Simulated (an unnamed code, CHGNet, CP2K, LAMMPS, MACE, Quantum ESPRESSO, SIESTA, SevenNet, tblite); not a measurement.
**A faulty CP2K run on Mg2+ TFSI- in gamma-butyrolactone at 330 K (110 atoms)**

Program: CP2K 2026.2, a calculation on a cell of 4 N, 8 S, 24 O, 24 C, 24 F, 24 H and 2 Mg, 13.5 Å³ an atom.

Input file input.inp:

```
&GLOBAL
  PROJECT cell
  RUN_TYPE ENERGY_FORCE
  PRINT_LEVEL LOW
&END GLOBAL
&FORCE_EVAL
  METHOD QS
  STRESS_TENSOR ANALYTICAL
  &DFT
    BASIS_SET_FILE_NAME BASIS_MOLOPT
    POTENTIAL_FILE_NAME GTH_POTENTIALS
    &MGRID
      CUTOFF 800
      REL_CUTOFF 50
      NGRIDS 5
    &END MGRID
    &QS
      EPS_DEFAULT 1.0E-04
    &END QS
    &SCF
      SCF_GUESS ATOMIC
      EPS_SCF 1.0E-06
      MAX_SCF 25
      ADDED_MOS 14
      &DIAGONALIZATION
        ALGORITHM STANDARD
      &END DIAGONALIZATION
      &SMEAR ON
        METHOD FERMI_DIRAC
        ELECTRONIC_TEMPERATURE [K] 580
      &END SMEAR
      &MIXING
        METHOD BROYDEN_MIXING
        ALPHA 0.3
        NBROYDEN 8
      &END MIXING
      &PRINT
        &RESTART OFF
        &END RESTART
      &END PRINT
    &END SCF
    &XC
      &XC_FUNCTIONAL PBE
      &END XC_FUNCTIONAL
    &END XC
    &PRINT
      &MULLIKEN ON
      &END MULLIKEN
      &LOWDIN ON
      &END LOWDIN
      &MO ON
        EIGENVALUES T
        OCCUPATION_NUMBERS T
        MO_INDEX_RANGE 249 272
        &EACH
          QS_SCF 0
        &END EACH
        ADD_LAST NUMERIC
      &END MO
    &END PRINT
  &END DFT
  &SUBSYS
    &CELL
      A 11.40980 0.00000 0.00000
      B 0.00000 11.40980 0.00000
      C 0.00000 0.00000 11.40980
    &END CELL
    &COORD
      SCALED
      N 0.93313 0.15673 0.55090
      S 0.03316 0.13542 0.63970
      O 0.10599 0.02888 0.62612
      O 0.99855 0.15902 0.76053
      C 0.12696 0.25640 0.59663
      F 0.21464 0.27760 0.67979
      F 0.17756 0.23142 0.49178
      F 0.06865 0.36836 0.58112
      S 0.82187 0.09404 0.59768
      O 0.83046 0.96821 0.61506
[... 96 atom lines left out ...]
      H 0.36894 0.29858 0.29788
      H 0.50762 0.31695 0.36032
      Mg 0.23814 0.91508 0.58794
      Mg 0.83765 0.22454 0.83790
    &END COORD
    &KIND N
      BASIS_SET DZVP-MOLOPT-SR-GTH-q5
      POTENTIAL GTH-PBE-q5
    &END KIND
    &KIND S
      BASIS_SET DZVP-MOLOPT-SR-GTH-q6
      POTENTIAL GTH-PBE-q6
    &END KIND
    &KIND O
      BASIS_SET DZVP-MOLOPT-SR-GTH-q6
      POTENTIAL GTH-PBE-q6
    &END KIND
    &KIND C
      BASIS_SET DZVP-MOLOPT-SR-GTH-q4
      POTENTIAL GTH-PBE-q4
    &END KIND
    &KIND F
      BASIS_SET DZVP-MOLOPT-SR-GTH-q7
      POTENTIAL GTH-PBE-q7
    &END KIND
    &KIND H
      BASIS_SET DZVP-MOLOPT-SR-GTH-q1
      POTENTIAL GTH-PBE-q1
    &END KIND
    &KIND Mg
      BASIS_SET DZVP-MOLOPT-SR-GTH-q10
      POTENTIAL GTH-PBE-q10
    &END KIND
  &END SUBSYS
  &PRINT
    &FORCES ON
    &END FORCES
    &STRESS_TENSOR ON
    &END STRESS_TENSOR
  &END PRINT
&END FORCE_EVAL
```

The run is started by

```bash
> OMP_NUM_THREADS=1 mpirun -np 4 cp2k.psmp -i input.inp > output.txt
```

Numbers of over 12 decimals in the logs are rounded to 6 here.

What it wrote:

```text
CP2K| version string:                                       CP2K version 2026.2
 CP2K| Input file name                                                 input.inp
 GLOBAL| Basis set file name                                        BASIS_MOLOPT
 GLOBAL| Potential file name                                      GTH_POTENTIALS
 GLOBAL| Run type                                                   ENERGY_FORCE
 GLOBAL| Total number of message passing processes                             4
 GLOBAL| Number of threads for this process                                    1
 TOTAL NUMBERS AND MAXIMUM NUMBERS
  Total number of            - Atomic kinds:                                   7
                             - Atoms:                                        110
                             - Shell sets:                                   110
                             - Shells:                                       502
                             - Primitive Cartesian functions:                546
                             - Cartesian basis functions:                   1314
[... lines left out ...]
                        Smear method:                                FERMI_DIRAC
[... lines left out ...]
 Number of electrons:                                                        520
[... lines left out ...]
  Step     Update method    Convergence         Total energy    Change
[... lines left out ...]
  *** SCF run converged in    19 steps ***
[... lines left out ...]
  Fermi energy:                                                 0.078205
  Total energy:                                             -1365.147194
  Total energy (extrapolated to T->0):                      -1365.147194
[... lines left out ...]
 MO|    249              -0.064656              -1.759384               2.000000
 MO|    250              -0.063345              -1.723712               2.000000
 MO|    251              -0.061412              -1.671095               2.000000
[...]
MO|    271               0.181277               4.932802               0.000000
 MO|    272               0.186742               5.081508               0.000000
 MO| Sum:                                                             520.000000
 MO| E(Fermi):            0.078205 a.u.          2.128062 eV
 MO| Band gap:            0.167575 a.u.          4.559959 eV
 !-----------------------------------------------------------------------------!
                     Mulliken Population Analysis
 #  Atom  Element  Kind  Atomic population                           Net charge
       1     N        1          5.261002                             -0.261002
       2     S        2          5.236122                              0.763878
       3     O        3          6.443601                             -0.443601
[...]
# Total charge                            520.000000                 -0.000000
 !-----------------------------------------------------------------------------!
 LOWDIN POPULATION ANALYSIS
 #  Atom  Element  Kind  Atomic population                           Net charge
[...]
109     Mg       7          8.768115                              1.231885
     110     Mg       7          8.744443                              1.255557
 # Total charge                            520.000000                 -0.000000
 ENERGY| Total FORCE_EVAL ( QS ) energy [hartree]          -1365.147168
 FORCES| Atomic forces [hartree/bohr]
 FORCES|   Atom     x               y               z               |f|
 FORCES|      1  1.82895326E-02  3.75690635E-05 -1.17179428E-02   2.17213857E-02
 FORCES|      2  2.53166321E-02 -3.54401704E-03  4.56609712E-02   5.23298787E-02
 FORCES|      3 -1.96265423E-02  2.99874672E-02  2.42342961E-03   3.59210573E-02
[...]
FORCES|    109  9.33882221E-03  2.48360811E-02  3.12798043E-02   4.10179312E-02
 FORCES|    110  6.42719501E-02 -6.80421732E-03 -1.08816682E-03   6.46402742E-02
 FORCES| Sum     2.06590805E-02  6.37932738E-03  3.47489497E-02
 FORCES| Total atomic force                                       4.09265553E-02
 STRESS| Analytical stress tensor [bar]
 STRESS|                        x                   y                   z
 STRESS|      x        1.68682107582E+04   1.48931580095E+04  -3.56372921363E+03
 STRESS|      y        1.48931580095E+04   1.25709623249E+04  -9.70760380459E+03
 STRESS|      z       -3.56372921363E+03  -9.70760380459E+03  -5.22078499278E+03
 STRESS| 1/3 Trace                                             8.07279603012E+03
```

The job ended after 41 s (4 MPI ranks of Arm Neoverse V2, shared host; peak memory 6.6 GiB; 2.8 min of CPU time).

Banners, paths, timers and routine set-up lines are dropped from the logs unmarked, and long logs keep their key lines alone; longer cuts are marked.

Against a plane-wave PBE reference and this program's sound run:

* r.m.s. difference of force components: 318.9 meV/Å
* longest difference of force vectors: 3401 meV/Å
* force difference over r.m.s. force: 30.84 %
* slope of forces against the reference's: 0.9971
* energy less the same-level run's: -34.88 meV/atom
* r.m.s. force difference from the same-level run: 277.6 meV/Å

**Question.** What is wrong with this input?

Integrals screened far too loosely: EPS_DEFAULT 0.0001.

The run converged all the same, so the exit status doesn't show the fault.

[Also dropped from logs without a mark: logging warnings of Python, and SIESTA's first energy breakdown and zero terms.]

[Logs are printed without paths, hosts, clocks, repeated set-up lines and the standing remarks that a program may print on its own settings, such as how far it seeks lower states.]

[Hosts, paths, dates, database ids (printed as entryN), source tags and the programs' standing remarks are cut or masked in the printed files.]

[This study's Quantum ESPRESSO runs used version 7.5.]
